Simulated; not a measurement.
# Changed inputs in constrained RPA: MoCl2 (1T sheet)

Wanted: the sensitivity and cost of U and J for MoCl2 (1T sheet).

Main program and level: unnamed code; constrained RPA on PBE, plane waves, PAW.

Report form: the programs' logs are mostly left out.

### Step 1. Starting point

The cell holds 3 atoms: 1 Mo and 2 Cl. Its edges and angles: a = 3.178 Å, b = 3.178 Å, c = 30.112 Å, α = 90.0°, β = 90.0°, γ = 120.0°. Vacuum lies along c.

The structure was relaxed with PBE. The structure was generated from a model, not taken from a measurement. The runs that relaxed it are not among those shown. The program's search for lower electronic states was switched off, so nothing shows that the state found is the lowest. The default PAW set here is soft_2. Its files were made with PBE. The Coulomb interaction is cut off across the vacuum.

### Step 2. Base: Mo t2g, bands v2 to c1, 6×6×1 mesh, medium accuracy

Constrained RPA screens the interaction with every transition except those inside the target bands, which a later many-body model would treat itself.

input.yaml

```yaml
crystal:
  lattice:
    - [0.0, 2.24745754, 2.24745754]
    - [2.24745754, -2.24745754, 0.0]
    - [17.38503569, 17.38503569, -17.38503569]
  atoms:
    - { symbol: Mo, position: [0.0, 0.0, 0.3180797022] }
    - { symbol: Cl, position: [0.3333333333, 0.6666666667, 0.3740515091] }
    - { symbol: Cl, position: [0.6666666667, 0.3333333333, 0.2621078953] }
  periodic: [true, true, false]
kpoints:
  mp_grid: { grid: [12, 12, 1] }
hamiltonian:
  xc: pbe
scf:
  occupations: { method: gaussian, width: 0.08 }
  n_extra_bands: 19
  max_iter: 150
  lower_state_search: "off"
output:
  crpa:
    kmesh: [6, 6, 1]
    target_bands: [v2, c1]
    projections: [{ species: Mo, l: d, shell: 4, orbitals: [dxz, dyz, dxy] }]
  local_orbitals:
    kmesh: [12, 12, 1]
    orbitals: [{ species: Mo, l: d, shell: 4, orbitals: [dxz, dyz, dxy] }]
    window: { bands: [v2, c1] }
    seedname: lo
```

On the command line:

```
$ dft run input.yaml --threads 8 --pin off --max-ram 14745MiB --backend cpu --events-out ev --progress --plain --runs-dir out
```

Elapsed: 30 s, on 8 threads of Arm Neoverse V2, shared host; peak memory 2.3 GiB; 3.6 min of CPU time.

Numbers from this step:

| Property | Result |
| --- | --- |
| U | 3.021 eV |
| U prime (inter-orbital) | 2.464 eV |
| J | 0.2540 eV |
| bare V | 10.61 eV |
| bare J | 0.3787 eV |
| stated bound on U | 0.006850 eV |
| U over bare V | 0.2848 |
| electrons in the window | 4.000 |
| head of the constrained inverse dielectric matrix | 0.6537 |
| least eigenvalue of the projection's overlap | 0.4766 |
| target functions | 3 |
| bands in the sums | 30 |
| r.m.s. miss of the model bands | 0.002433 eV |
| width of the target bands | 4.144 eV |
| weight of the projected orbitals in the window | 0.8317 |

On the Mo t2g shell, screening brings the on-site interaction from 10.6 eV down to U = 3.02 eV.

### Step 3. Changed: 9×9×1 mesh

input.yaml: that of step 2 with these lines changed.

```diff
@@ -21,9 +21,4 @@
   crpa:
-    kmesh: [6, 6, 1]
+    kmesh: [9, 9, 1]
     target_bands: [v2, c1]
     projections: [{ species: Mo, l: d, shell: 4, orbitals: [dxz, dyz, dxy] }]
-  local_orbitals:
-    kmesh: [12, 12, 1]
-    orbitals: [{ species: Mo, l: d, shell: 4, orbitals: [dxz, dyz, dxy] }]
-    window: { bands: [v2, c1] }
-    seedname: lo
```

It took 79 s on 8 threads; peak memory 2.4 GiB.

Numbers from this step:

| Quantity | Value |
| --- | --- |
| U | 3.113 eV |
| U prime (inter-orbital) | 2.545 eV |
| J | 0.2599 eV |
| bare V | 10.70 eV |
| bare J | 0.3843 eV |
| stated bound on U | 0.007572 eV |
| U over bare V | 0.2910 |
| electrons in the window | 4 |
| head of the constrained inverse dielectric matrix | 0.6854 |
| least eigenvalue of the projection's overlap | 0.2975 |
| target functions | 3 |
| bands in the sums | 30 |
| width of the target bands | 4.144 eV |
| weight of the projected orbitals in the window | 0.8317 |

On the Mo t2g shell, screening brings the on-site interaction from 10.7 eV down to U = 3.11 eV.

### Step 4. Changed: 3×3×1 mesh

input.yaml: that of step 3 with these lines changed.

```diff
@@ -21,3 +21,3 @@
   crpa:
-    kmesh: [9, 9, 1]
+    kmesh: [3, 3, 1]
     target_bands: [v2, c1]
```

Run time: 10 s. Hardware: 8 threads; peak memory 2.2 GiB.

This step gave:

| Quantity | Value |
| --- | --- |
| U | 3.834 eV |
| U prime (inter-orbital) | 3.172 eV |
| J | 0.3038 eV |
| bare V | 11.90 eV |
| bare J | 0.4353 eV |
| stated bound on U | 0.01076 eV |
| U over bare V | 0.3221 |
| electrons in the window | 4.000 |
| head of the constrained inverse dielectric matrix | 0.6409 |
| least eigenvalue of the projection's overlap | 0.7431 |
| target functions | 3 |
| bands in the sums | 30 |
| width of the target bands | 4.144 eV |
| weight of the projected orbitals in the window | 0.8317 |

On the Mo t2g shell, screening brings the on-site interaction from 11.9 eV down to U = 3.83 eV.

### Step 5. Changed: sums over states

input.yaml: that of step 4 with these lines changed.

```diff
@@ -21,4 +21,7 @@
   crpa:
-    kmesh: [3, 3, 1]
+    kmesh: [6, 6, 1]
     target_bands: [v2, c1]
     projections: [{ species: Mo, l: d, shell: 4, orbitals: [dxz, dyz, dxy] }]
+    accuracy: sum_over_states
+    n_empty_bands: 56
+    ecut_chi: 70
```

Elapsed: 5.9 s, on 8 threads; peak memory 0.88 GiB; 40 s of CPU time.

This variant gives U = 3.10 eV against 3.02 eV. It is a finite sum over empty states with no bound on its error and stays out of the table below.

### Step 6. Changed: accuracy high

input.yaml: that of step 5 with these lines changed.

```diff
@@ -24,4 +24,2 @@
     projections: [{ species: Mo, l: d, shell: 4, orbitals: [dxz, dyz, dxy] }]
-    accuracy: sum_over_states
-    n_empty_bands: 56
-    ecut_chi: 70
+    accuracy: high
```

Elapsed: 42 s, on 8 threads; peak memory 2.3 GiB; 5.1 min of CPU time.

This step gave:

- U: 3.022 eV
- U prime (inter-orbital): 2.465 eV
- J: 0.2541 eV
- bare V: 10.61 eV
- bare J: 0.3787 eV
- stated bound on U: 7.95e-4 eV
- U over bare V: 0.2849
- electrons in the window: 4.000
- head of the constrained inverse dielectric matrix: 0.6537
- least eigenvalue of the projection's overlap: 0.4766
- target functions: 3
- bands in the sums: 30
- width of the target bands: 4.144 eV
- weight of the projected orbitals in the window: 0.8317

On the Mo t2g shell, screening brings the on-site interaction from 10.6 eV down to U = 3.02 eV.

### Step 7. Changed: spin-orbit coupling, which the program doesn't serve

This step: constrained RPA on PBE with spin-orbit coupling, plane waves, PAW.

input.yaml: that of step 6 with these lines changed.

```diff
@@ -19,2 +19,5 @@
   lower_state_search: "off"
+magnetization:
+  noncollinear: true
+  spin_orbit: true
 output:
@@ -24,2 +27 @@
     projections: [{ species: Mo, l: d, shell: 4, orbitals: [dxz, dyz, dxy] }]
-    accuracy: high
```

Wall time 0.02 s (8 threads); peak memory 0.033 GiB.

The program refused the input before any cycle.

The program's message: “Error: output.crpa with magnetization.noncollinear: true — the cRPA pipeline runs scalar-band solve channels only (unpolarised or collinear) — spinor oscillator elements are not implemented; use a col …”

The fault put into this input: spin-orbit coupling, which the program doesn't serve.

### Step 8. Changed: potentials

This step: constrained RPA on PBE, plane waves, PAW.

input.yaml: that of step 7 with these lines changed.

```diff
@@ -14,2 +14,3 @@
   xc: pbe
+  pseudopotentials: { kind: paw, source: dft }
 scf:
@@ -19,5 +20,2 @@
   lower_state_search: "off"
-magnetization:
-  noncollinear: true
-  spin_orbit: true
 output:
```

It took 57 s on 8 threads; peak memory 3.7 GiB.

Numbers from this step:

```
U                                                 : 3.020 eV
U prime (inter-orbital)                           : 2.465 eV
J                                                 : 0.2535 eV
bare V                                            : 10.61 eV
bare J                                            : 0.3788 eV
stated bound on U                                 : 0.009748 eV
U over bare V                                     : 0.2847
electrons in the window                           : 4.000
head of the constrained inverse dielectric matrix : 0.6538
least eigenvalue of the projection's overlap      : 0.4769
target functions                                  : 3
bands in the sums                                 : 30
width of the target bands                         : 4.144 eV
weight of the projected orbitals in the window    : 0.8315
```

On the Mo t2g shell, screening brings the on-site interaction from 10.6 eV down to U = 3.02 eV.

### Step 9. Changed: PBEsol

This step: constrained RPA on PBEsol, plane waves, PAW.

input.yaml: that of step 8 with these lines changed.

```diff
@@ -13,4 +13,3 @@
 hamiltonian:
-  xc: pbe
-  pseudopotentials: { kind: paw, source: dft }
+  xc: pbesol
 scf:
```

Run time: 28 s. Hardware: 8 threads; peak memory 2.3 GiB; 3.4 min of CPU time.

Numbers from this step:

* U: 2.837 eV
* U prime (inter-orbital): 2.306 eV
* J: 0.2412 eV
* bare V: 10.31 eV
* bare J: 0.3633 eV
* stated bound on U: 0.006078 eV
* U over bare V: 0.2753
* electrons in the window: 4.000
* head of the constrained inverse dielectric matrix: 0.6420
* least eigenvalue of the projection's overlap: 0.4036
* target functions: 3
* bands in the sums: 30
* width of the target bands: 4.198 eV
* weight of the projected orbitals in the window: 0.8286

On the Mo t2g shell, screening brings the on-site interaction from 10.3 eV down to U = 2.84 eV.

### Step 10. Side by side

Times are wall times on 8 threads of Arm Neoverse V2, shared host, good to a factor of about two.

```
          run  bare V (eV)  U (eV)  J (eV)  bound on U (eV)  width (eV)  time
target window        10.61   3.021   0.254           0.0069        4.14  30 s
   9×9×1 mesh        10.70   3.113   0.260           0.0076        4.14  79 s
   3×3×1 mesh        11.90   3.834   0.304           0.0108        4.14  10 s
accuracy high        10.61   3.022   0.254           0.0008        4.14  42 s
   potentials        10.61   3.020   0.254           0.0097        4.14  57 s
       PBEsol        10.31   2.837   0.241           0.0061        4.20  28 s
```

### Step 11. Summary of results

```yaml
target_window: U 3.02 eV, J 0.25 eV
9x9x1_mesh: U 3.11 eV, J 0.26 eV
3x3x1_mesh: U 3.83 eV, J 0.30 eV
accuracy_high: U 3.02 eV, J 0.25 eV
potentials: U 3.02 eV, J 0.25 eV
pbesol: U 2.84 eV, J 0.24 eV
```

**Reading.** 9×9×1 mesh moves U by +0.09 eV at 2.6 times the time. 3×3×1 mesh moves U by +0.81 eV at 0.33 times the time. Accuracy high moves U by +0.001 eV (within the solver's bounds, for the mean over orbitals). Potentials moves U by −0.0005 eV (within the solver's bounds, for the mean over orbitals). PBEsol moves U by −0.18 eV. The printed bound covers the solver alone, not the mesh. The parent state is non-magnetic and the interaction static (zero frequency); U depends on the window and the orbitals, so it belongs to this model alone.

[Paths, hosts, dates, memory and timing lines, banners, echoed tables and standing remarks are left out of the program output.]

[Logs are printed without paths, hosts, clocks, repeated set-up lines and the standing remarks that a program may print on its own settings, such as how far it seeks lower states.]

[Runs of the session that timed out or met a known fault of the program may be left out.]

[Hosts, paths, dates, database ids (printed as entryN), source tags and the programs' standing remarks are cut or masked in the printed files.]
